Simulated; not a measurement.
## Ir wire along [110], 8 atoms a period: bands by functional and under strain

Wanted: the relaxed geometry and the bands of the Ir wire along [110], 8 atoms a period.

Main program and level: unnamed code; DFT PBE, plane waves, PAW; relaxation of a wire's period, in the first sound run; inputs show where later runs differ.

### Step 1. Starting point

The cell holds 8 atoms: 8 Ir. Cell: a = 10.670 Å, b = 12.273 Å, c = 2.737 Å, α = 90.0°, β = 90.0°, γ = 90.0°. Vacuum lies along a and b. The structure's axis is c.

### Step 2. The relaxed wire

Band widths follow the bond lengths, so the wire is relaxed first. The atoms and the third cell vector are free; the box across stays fixed as vacuum. Moments are seeded so that a magnetic state can form if it lies lower. A Fermi-Dirac smearing is set since the result may be a metal. The pressure printed is a third of the stress's trace over the whole box, vacuum included; only the stress along the axis is relaxed.

Input file input.yaml:

```yaml
crystal:
  lattice:
    - [10.67, 0.0, 0.0]
    - [0.0, 12.273, 0.0]
    - [0.0, 0.0, 2.7365032432]
  atoms:
    - { symbol: Ir, position: [0.318650422, 0.277030881, 0.0], spin: 0.8 }
    - { symbol: Ir, position: [0.318650422, 0.500000264, 0.0], spin: 0.8 }
    - { symbol: Ir, position: [0.681349578, 0.277030881, 0.0], spin: 0.8 }
    - { symbol: Ir, position: [0.681349578, 0.500000264, 0.0], spin: 0.8 }
    - { symbol: Ir, position: [0.5, 0.388515573, 0.5], spin: 0.8 }
    - { symbol: Ir, position: [0.5, 0.611484956, 0.5], spin: 0.8 }
    - { symbol: Ir, position: [0.318650422, 0.722969648, 0.0], spin: 0.8 }
    - { symbol: Ir, position: [0.681349578, 0.722969648, 0.0], spin: 0.8 }
magnetization:
  spin_polarized: true
kpoints:
  mp_grid: { grid: [1, 1, 30] }
scf:
  occupations: { method: fermi_dirac, width: 0.05 }
hamiltonian:
  xc: pbe
relax:
  cell: { fix: [a, b, alpha, beta, gamma] }
  max_steps: 60
```

On the command line:

```bash
dft run input.yaml --threads 8 --pin off --max-ram 16384MiB --backend cpu --events-out ev --progress --plain --runs-dir out
```

Numbers of over 12 decimals in the logs are rounded to 6 here.

The program printed:

```text
Engine: dft, aarch64-unknown-linux-gnu
Pseudopotentials: kind: paw
Pseudopotential: Ir, paw, valence charge 17, recommended cutoff 420 eV (normal), Ir.paw
Functional definition: PBE
  parameter kappa = 0.804
  parameter beta = 0.066725
  exchange = pbe_x(kappa = kappa, mu = beta*pi^2/3)
  correlation = pbe_c(beta = beta)
Crystal: 8 atoms, lattice volume = 358.353 Å³
Basis set: ecut = 420 eV, 7047 PW (Γ), exchange–correlation on 144×180×40 points (8 copies of the dense FFT grid, shifted against one another)
Bands: 86, of which v1, the nominal top of the filled ones, is band 68 counted from 1 (67 counted from 0)
Symmetry: 8 space group operations
Space group: Pmmm (ITA 47), of the structure as read, at distance tolerance 7.1e-5 Å
Magnetic group: BNS 47.249 (UNI 347), of the structure as read, at distance tolerance 7.1e-5 Å
k-points: 16 of 30
Non-local potential: Ir, projectors of the file, l = 0: 3, l = 1: 2, l = 2: 2, l = 3: 1
PAW form: soft (Blöchl's): semilocal exchange-correlation on the pseudo side does not see the compensation charge
PAW one-centre angular grid: Ir, 590 points (default); XC on 64 Gauss nodes
Initial density: superposition of atomic densities (neutral atoms: chi_scale 0, normalization atom)
Starting moments: Σ|m| = 6.4 μB on 8 of 8 sites
Initial wavefunctions: pseudopotential atomic-orbital guess
Functional: x = pbe(κ = 0.804, μ = 0.219515), c = pbe(β = 0.066725)
SCF iter   1: F=—  HF=-95467.547167 eV  |F-HF|=—  |Δ(HF+E_count)|=         —  Δρ=1.71e-2 (↑1.71e-2 ↓1.59e-2)  dr2=7.21e0  dr2_m=1.82e-1  M=4.507 μB ∫|m|=4.533 μB  β_m=0.30  ethr=3.10e-3  ⟨swp⟩=7.3  Hψ=10932  notcnv=0  defer=28
Mixer restart at iter 1: flushing history
preconditioner: auto → LDOS  [metal: Δε(μ)=0.002 eV  Ē_g=5.660 eV  σ=0.050 eV  W_gap=0.01  n_scr=52 (ndim 8)  ℏωp=16.6 eV  f_vac=0.491  D(μ)=15.12/eV (n_scr^D=124)]
spin=Collinear: LDOS preconditioning applied to the charge; magnetization (m = ρ↑ − ρ↓) channel mixes plain (no charge-response kernel on spin).
SCF iter   2: F=—  HF=-95467.252108 eV  |F-HF|=—  |Δ(HF+E_count)|=   2.95e-1  Δρ=1.06e-2 (↑1.06e-2 ↓9.57e-3)  dr2=1.50e0  dr2_m=1.09e-1  M=4.389 μB ∫|m|=4.419 μB  β_m=0.42  ethr=3.10e-3  ⟨swp⟩=2.2  Hψ=4564  notcnv=0  defer=138
SCF iter   3: F=—  HF=-95468.032284 eV  |F-HF|=—  |Δ(HF+E_count)|=   7.80e-1  Δρ=5.20e-3 (↑5.20e-3 ↓4.59e-3)  dr2=1.17e-1  dr2_m=4.05e-2  M=3.984 μB ∫|m|=4.047 μB  β_m=0.69  ethr=1.11e-3  ⟨swp⟩=2.2  Hψ=4313  notcnv=0  defer=138
SCF iter   4: F=—  HF=-95468.651387 eV  |F-HF|=—  |Δ(HF+E_count)|=         —  Δρ=1.03e-2 (↑1.03e-2 ↓9.86e-3)  dr2=3.30e-2  dr2_m=3.22e-1  M=1.386 μB ∫|m|=1.556 μB  β_m=1.00  ethr=8.64e-5  ⟨swp⟩=3.0  Hψ=5371  notcnv=0  defer=133  κ⁻¹=3.6e-3(r=2)
SCF iter   5: F=—  HF=-95468.533081 eV  |F-HF|=—  |Δ(HF+E_count)|=   1.18e-1  Δρ=1.76e-3 (↑1.00e-3 ↓1.76e-3)  dr2=2.56e-2  dr2_m=3.77e-3  M=1.143 μB ∫|m|=1.229 μB  β_m=0.69  ethr=3.68e-5  ⟨swp⟩=2.2  Hψ=5441  notcnv=0  defer=120
SCF iter   6: F=—  HF=-95468.531541 eV  |F-HF|=—  |Δ(HF+E_count)|=   1.54e-3  Δρ=9.94e-4 (↑9.83e-4 ↓9.94e-4)  dr2=5.74e-3  dr2_m=2.68e-3  M=1.007 μB ∫|m|=1.078 μB  β_m=0.65  ethr=1.89e-5  ⟨swp⟩=2.8  Hψ=5628  notcnv=0  defer=120
SCF iter   7: F=—  HF=-95468.531320 eV  |F-HF|=—  |Δ(HF+E_count)|=   2.21e-4  Δρ=7.93e-4 (↑7.05e-4 ↓7.93e-4)  dr2=1.47e-3  dr2_m=1.73e-3  M=0.930 μB ∫|m|=0.991 μB  β_m=0.80  ethr=4.22e-6  ⟨swp⟩=2.1  Hψ=4876  notcnv=0  defer=120
SCF iter   8: F=—  HF=-95468.532692 eV  |F-HF|=—  |Δ(HF+E_count)|=   1.37e-3  Δρ=6.92e-4 (↑4.68e-4 ↓6.92e-4)  dr2=1.19e-3  dr2_m=9.62e-4  M=0.797 μB ∫|m|=0.844 μB  β_m=0.52  ethr=1.08e-6  ⟨swp⟩=2.7  Hψ=5295  notcnv=0  defer=120
SCF iter   9: F=—  HF=-95468.533123 eV  |F-HF|=—  |Δ(HF+E_count)|=   4.31e-4  Δρ=3.98e-4 (↑3.87e-4 ↓3.98e-4)  dr2=7.41e-5  dr2_m=5.01e-4  M=0.656 μB ∫|m|=0.691 μB  β_m=0.48  ethr=8.72e-7  ⟨swp⟩=2.4  Hψ=5164  notcnv=0  defer=120
SCF iter  10: F=—  HF=-95468.533760 eV  |F-HF|=—  |Δ(HF+E_count)|=   6.37e-4  Δρ=2.65e-4 (↑2.65e-4 ↓2.36e-4)  dr2=3.85e-5  dr2_m=2.01e-4  M=0.480 μB ∫|m|=0.504 μB  β_m=0.71  ethr=5.45e-8  ⟨swp⟩=3.0  Hψ=6209  notcnv=0  defer=120
SCF iter  11: F=—  HF=-95468.534270 eV  |F-HF|=—  |Δ(HF+E_count)|=   5.10e-4  Δρ=1.03e-4 (↑1.03e-4 ↓9.40e-5)  dr2=2.69e-5  dr2_m=2.83e-5  M=0.190 μB ∫|m|=0.199 μB  β_m=0.81  ethr=2.83e-8  ⟨swp⟩=4.3  Hψ=7011  notcnv=0  defer=120
SCF iter  12: F=—  HF=-95468.534320 eV  |F-HF|=—  |Δ(HF+E_count)|=   5.07e-5  Δρ=5.03e-5 (↑4.50e-5 ↓5.03e-5)  dr2=4.43e-6  dr2_m=6.83e-6  M=0.068 μB ∫|m|=0.071 μB  β_m=0.91  ethr=1.97e-8  ⟨swp⟩=3.0  Hψ=6228  notcnv=0  defer=120
SCF iter  13: F=—  HF=-95468.534334 eV  |F-HF|=—  |Δ(HF+E_count)|=   1.35e-5  Δρ=2.15e-5 (↑2.15e-5 ↓1.97e-5)  dr2=2.16e-6  dr2_m=1.14e-6  M=0.002 μB ∫|m|=0.005 μB  β_m=0.95  ethr=3.26e-9  ⟨swp⟩=3.0  Hψ=6277  notcnv=0  defer=120
SCF iter  14: F=—  HF=-95468.534334 eV  |F-HF|=—  |Δ(HF+E_count)|=   3.03e-7  Δρ=1.07e-5 (↑1.07e-5 ↓1.02e-5)  dr2=3.92e-7  dr2_m=3.05e-7  M=-0.022 μB ∫|m|=0.023 μB  β_m=0.96  ethr=1.59e-9  ⟨swp⟩=3.0  Hψ=6108  notcnv=0  defer=120
SCF iter  15: F=—  HF=-95468.534334 eV  |F-HF|=—  |Δ(HF+E_count)|=   9.38e-7  Δρ=6.21e-6 (↑6.21e-6 ↓4.78e-6)  dr2=1.58e-7  dr2_m=8.67e-8  M=-0.011 μB ∫|m|=0.012 μB  β_m=0.91  ethr=2.88e-10  ⟨swp⟩=3.0  Hψ=6012  notcnv=0  defer=120
SCF iter  16: F=—  HF=-95468.534335 eV  |F-HF|=—  |Δ(HF+E_count)|=   2.47e-7  Δρ=1.98e-6 (↑1.68e-6 ↓1.98e-6)  dr2=3.42e-9  dr2_m=9.59e-9  M=-0.003 μB ∫|m|=0.003 μB  β_m=0.95  ethr=1.16e-10  ⟨swp⟩=3.0  Hψ=6161  notcnv=0  defer=120
SCF iter  17: F=—  HF=-95468.534335 eV  |F-HF|=—  |Δ(HF+E_count)|=   2.21e-8  Δρ=4.30e-7 (↑4.30e-7 ↓3.91e-7)  dr2=1.11e-9  dr2_m=4.02e-10  M=0.001 μB ∫|m|=0.001 μB  β_m=0.98  ethr=2.52e-12  ⟨swp⟩=4.2  Hψ=7567  notcnv=0  defer=120
SCF iter  18: F=-95468.534335 eV  HF=-95468.534335 eV  |F-HF|=5.24e-10  |Δ(HF+E_count)|=  9.46e-10  Δρ=2.15e-7 (↑2.15e-7 ↓2.02e-7)  dr2=7.11e-10  dr2_m=5.41e-11  M=0.001 μB ∫|m|=0.001 μB  ethr=1.00e-12  ⟨swp⟩=1.0  Hψ=7504  notcnv=0
WARN: the starting moments were not kept: the SCF closed with an absolute magnetisation of 6.0e-4 μB, where they sum to 6.4 μB in size (8 sites). That is at most 0.1 of that sum. Measured as dr2_m measures the in/out step, that magnetisation stands 2.1e-8 eV from none, at or under the dr2_threshold of 1.0e-7 eV: it is no larger than a step whose dr2_m would equal this threshold. The system may hold no moment; this SC [...]
SCF 1 converged in 18 iterations: F = -95468.534335 eV  dr2 = 7.11e-10
[...]
relax step   7: F+E_penalty+E_count = -95470.80511756 eV  Δ(F+E_penalty+E_count) = -1.564e-4 eV  max|allowed force component| = 1.261e-3 eV/Å  Δτ_max = 0.0020 Å  P = -0.041 GPa  Ω = 342.485 Å³  energy of the carried Pulay correction = +2.354e-3 eV  fix = [a, b, alpha, beta, gamma]  reactions: a -0.092, b -0.015 GPa  (7 SCF iters, dr2 threshold 4.43e-8 eV, accepted)
Basis set: ecut = 420 eV, 6711 PW (Γ), exchange–correlation on 144×180×36 points (8 copies of the dense FFT grid, shifted against one another)
Initial wavefunctions: pseudopotential atomic-orbital guess (no wavefunctions were taken with the density)
iter 1 solved again at ethr=6.17e-7 eV; its pass at ethr=3.10e-3 eV (dr2=8.38e-4 eV) is discarded
SCF iter   1: F=—  HF=-95470.800680 eV  |F-HF|=—  |Δ(HF+E_count)|=         —  Δρ=6.17e-5 (↑6.17e-5 ↓6.17e-5)  dr2=1.63e-5  dr2_m=1.69e-10  M=0.000 μB ∫|m|=0.000 μB  β_m=0.65  ethr=6.17e-7  ⟨swp⟩=4.3  Hψ=20114  notcnv=0
preconditioner: auto → LDOS  [metal: Δε(μ)=0.014 eV  Ē_g=6.187 eV  σ=0.050 eV  W_gap=0.07  n_scr=30 (ndim 8)  ℏωp=17.0 eV  f_vac=0.523  D(μ)=11.25/eV (n_scr^D=66)]
spin=Collinear: LDOS preconditioning applied to the charge; magnetization (m = ρ↑ − ρ↓) channel mixes plain (no charge-response kernel on spin).
SCF iter   2: F=—  HF=-95470.801408 eV  |F-HF|=—  |Δ(HF+E_count)|=   7.28e-4  Δρ=2.01e-5 (↑2.01e-5 ↓2.01e-5)  dr2=1.52e-6  dr2_m=7.26e-11  M=0.000 μB ∫|m|=0.000 μB  β_m=0.55  ethr=1.20e-8  ⟨swp⟩=2.6  Hψ=5152  notcnv=0
SCF iter   3: F=—  HF=-95470.801409 eV  |F-HF|=—  |Δ(HF+E_count)|=   1.60e-6  Δρ=5.97e-6 (↑5.93e-6 ↓5.97e-6)  dr2=2.05e-7  dr2_m=3.59e-11  M=0.000 μB ∫|m|=0.000 μB  β_m=0.58  ethr=1.11e-9  ⟨swp⟩=2.0  Hψ=3874  notcnv=0
SCF iter   4: F=—  HF=-95470.801410 eV  |F-HF|=—  |Δ(HF+E_count)|=   1.82e-7  Δρ=1.71e-6 (↑1.66e-6 ↓1.71e-6)  dr2=5.98e-8  dr2_m=1.84e-11  M=0.000 μB ∫|m|=0.000 μB  β_m=0.59  ethr=1.50e-10  ⟨swp⟩=2.2  Hψ=4330  notcnv=0
SCF iter   5: F=—  HF=-95470.801410 eV  |F-HF|=—  |Δ(HF+E_count)|=   1.11e-8  Δρ=8.58e-7 (↑8.13e-7 ↓8.58e-7)  dr2=1.10e-8  dr2_m=1.08e-11  M=0.000 μB ∫|m|=0.000 μB  β_m=0.68  ethr=4.39e-11  ⟨swp⟩=2.0  Hψ=3899  notcnv=0
SCF iter   6: F=—  HF=-95470.801410 eV  |F-HF|=—  |Δ(HF+E_count)|=   3.26e-9  Δρ=2.41e-7 (↑1.98e-7 ↓2.41e-7)  dr2=9.17e-10  dr2_m=4.20e-12  M=0.000 μB ∫|m|=0.000 μB  β_m=0.74  ethr=8.08e-12  ⟨swp⟩=2.1  Hψ=3929  notcnv=0
SCF iter   7: F=—  HF=-95470.801410 eV  |F-HF|=—  |Δ(HF+E_count)|=   1.19e-9  Δρ=7.32e-8 (↑7.32e-8 ↓7.08e-8)  dr2=1.96e-10  dr2_m=1.87e-12  M=0.000 μB ∫|m|=0.000 μB  β_m=0.71  ethr=1.00e-12  ⟨swp⟩=2.2  Hψ=4038  notcnv=0
SCF iter   8: F=—  HF=-95470.801410 eV  |F-HF|=—  |Δ(HF+E_count)|=  1.46e-11  Δρ=3.32e-8 (↑3.32e-8 ↓2.93e-8)  dr2=1.15e-11  dr2_m=8.86e-13  M=0.000 μB ∫|m|=0.000 μB  β_m=0.75  ethr=1.00e-12  ⟨swp⟩=1.1  Hψ=2767  notcnv=0
SCF iter   9: F=-95470.801410 eV  HF=-95470.801410 eV  |F-HF|=4.37e-11  |Δ(HF+E_count)|=  2.91e-11  Δρ=1.41e-8 (↑1.41e-8 ↓1.35e-8)  dr2=2.45e-12  dr2_m=1.89e-13  M=0.000 μB ∫|m|=0.000 μB  ethr=1.00e-12  ⟨swp⟩=3.0  Hψ=8334  notcnv=0
the starting moments were not kept: the SCF closed with an absolute magnetisation of 5.1e-6 μB, where they sum to 6.4 μB in size (8 sites). That is at most 0.1 of that sum. Measured as dr2_m measures the in/out step, that magnetisation stands 1.4e-12 eV from none, at or under the dr2_threshold of 8.0e-11 eV: it is no larger than a step whose dr2_m would equal this threshold.
SCF 8 converged in 9 iterations: F = -95470.801410 eV  dr2 = 2.45e-12
relax step   8: F+E_penalty+E_count = -95470.80140954 eV  Δ(F+E_penalty+E_count) = +3.708e-3 eV  max|allowed force component| = 1.338e-3 eV/Å  Δτ_max = 0.0000 Å  P = -0.026 GPa  Ω = 342.485 Å³  fix = [a, b, alpha, beta, gamma]  reactions: a -0.083, b -0.005 GPa  stress off target by 8.52e-3 GPa on what of the cell is left free  SCF on the basis re-selected at this cell (its energy is not comparable with the rows above)  (9 SCF iters)
basis re-selected at this cell: Δ(F+E_penalty+E_count) = +3.708e-3 eV, ΔP = +0.014 GPa vs the last step (what re-selecting the basis moved, of the pressure what is left beyond the Pulay correction that the steps carried, after the strain that the cell walked since its last selection, with what the two solves' SCF thresholds leave and, on support functions, any second-order correction that the steps lacked; it is no measure of the basis error at this ecutwfc). The dense FFT grid was sized anew with the basis: this SCF ran on 72×90×18 points, the steps before it on 72×90×20, so part of this shift can come from that change (see relax.cell in the input reference). [rest of the remark cut]
SCF converged after 9 iterations
Magnetization: 0.0000 μB (68.0000 up, 68.0000 down)
Absolute magnetization: 0.0000 μB (∫|ρ↑−ρ↓|, with the PAW one-centre terms)
Spin contamination: 0.0000 ħ² per cell (⟨S²⟩ above its minimum at these occupations)
Per-site moments (μB) at R_I (Å): [(5.318678229104215e-7, 1.009482), (2.503893690952823e-9, 1.009482), (5.318678229493325e-7, 1.009482), (2.503893878857854e-9, 1.009482), (5.389946726395489e-7, 1.078824), (5.389946732153716e-7, 1.078824), (5.318678227262266e-7, 1.009482), (5.318678227467918e-7, 1.009482)]
Free energy (F): -95470.801410 eV
Harris-Foulkes:  -95470.801410 eV  (|F-HF|=4.37e-11)
Internal energy: -95470.706268 eV  (E = F + TS)
E sigma→0 (E₀):  -95470.753839 eV
Entropy (-TS):   -0.095141 eV (-11.893 meV/atom)
Fermi energy:    5.196012 eV
--- Per-component energies (eV) ---
  E_band       = -3361.631004
  E_kinetic    = 4970.813591
  E_local      = -59026.442966  (includes V_loc(G=0)·N_el)
  E_nonlocal   = 594.358849
  E_hartree    = 27170.145811
  E_xc         = -2129.197549
  E_vxc        = -2380.332379  (∫ρ·V_xc dr)
  E_paw        = -73790.681793  (= ΣΔE_a)
  E_vpaw       = -1860.320319  (= ΣTr[D̂ρ^β])
  E_aug_tail   = 0.000492  (compensation charges beyond the density's cutoff)
  E_ewald      = 6740.297296
  E_smearing   = -0.095141  (= −TS)
  E_closure    = -0.000000  (closes the sum)
  Σ components = -95470.801410   (vs F -95470.801410, Δ=0.00e0)
--- Forces (eV/Å), atoms counted from 1 ---
  atom   1  Ir     0.00016387     0.00133817     0.00000000
  atom   2  Ir    -0.00076171    -0.00000000    -0.00000000
  atom   3  Ir    -0.00016387     0.00133817     0.00000000
  atom   4  Ir     0.00076171     0.00000000     0.00000000
  atom   5  Ir     0.00000000    -0.00118560    -0.00000000
  atom   6  Ir     0.00000000     0.00118560     0.00000000
  atom   7  Ir     0.00016387    -0.00133817    -0.00000000
  atom   8  Ir    -0.00016387    -0.00133817    -0.00000000
  max |Σ_I F_I| component: 2.71e-20 eV/Å
--- Stress (GPa, compression-positive) ---
       -0.082598       0.000000      -0.000000
        0.000000      -0.004807       0.000000
       -0.000000       0.000000       0.008516
  P = ⅓ Tr σ = -0.0263 GPa (-0.263 kbar)
--- Relaxed structure (7 steps of the walk, 7 accepted, 1 SCFs on fresh bases) ---
  F+E_penalty+E_count = -95470.80140954 eV   max|allowed force component| = 1.338e-3 eV/Å   (the final SCF, on the basis selected at the relaxed cell)
  cell:  # Å, volume = 342.4851 Å³
    - [10.67, 0.0, 0.0]
    - [0.0, 12.273, 0.0]
    - [0.0, 0.0, 2.615330]
  atoms:
    - { symbol: Ir, position: [0.299205, 0.303299, 0.0] }
    - { symbol: Ir, position: [0.336810, 0.500000, 0.0] }
    - { symbol: Ir, position: [0.700795, 0.303299, 0.0] }
    - { symbol: Ir, position: [0.663190, 0.500000, 0.0] }
    - { symbol: Ir, position: [0.5, 0.369449, 0.5] }
    - { symbol: Ir, position: [0.5, 0.630551, 0.5] }
    - { symbol: Ir, position: [0.299205, 0.696701, 0.0] }
    - { symbol: Ir, position: [0.700795, 0.696701, 0.0] }
```

Wall time 2 min (8 threads of Arm Neoverse V1, shared host); peak memory 1.8 GiB; 15 min of CPU time.

Step by step:

```csv
step,energy less that of the first step (eV),largest force component (eV/Å),pressure (GPa),volume (Å³)
1,0.0000,2.1991,-8.88,358.35
2,-1.7243,0.9962,2.41,342.20
3,-2.1548,0.4944,-0.85,341.27
4,-2.2566,0.1872,-0.38,340.53
5,-2.2701,0.0361,-0.05,341.99
6,-2.2706,0.0266,0.06,342.31
7,-2.2708,0.0013,-0.04,342.49
8*,-2.2671,0.0013,-0.03,342.49
```

Relaxation steps marked * repeat the geometry before them on a plane-wave basis chosen anew for their cell, so energy and pressure can jump there.

The run keeps the 8 symmetry operations that it works with, so distortions that break them were not tested.

```csv
cell as run,before,after,change
c (Å),2.737,2.615,-4.4 %
```

The atoms that moved most (Å, along periodic axes as changes of fractional coordinates times the final cell, across vacuum about the mean position):

```csv
atom,dx,dy,dz,length
Ir7,-0.207,-0.322,0.000,0.383
Ir8,0.207,-0.322,0.000,0.383
Ir1,-0.207,0.322,0.000,0.383
Ir3,0.207,0.322,0.000,0.383
Ir5,0.000,-0.234,0.000,0.234
Ir6,0.000,0.234,0.000,0.234
Ir2,0.194,0.000,0.000,0.194
Ir4,-0.194,0.000,0.000,0.194
```

Numbers from this step:

```
energy at zero smearing    : -95470.7538 eV
cell length along the wire : 2.615 Å
```

The cell's length comes to 2.615 Å with no moment.

[end of part 1 of 3]

[Logs are printed without paths, hosts, clocks, repeated set-up lines and the standing remarks that a program may print on its own settings, such as how far it seeks lower states.]

[Hosts, paths, dates, database ids (printed as entryN), source tags and the programs' standing remarks are cut or masked in the printed files.]
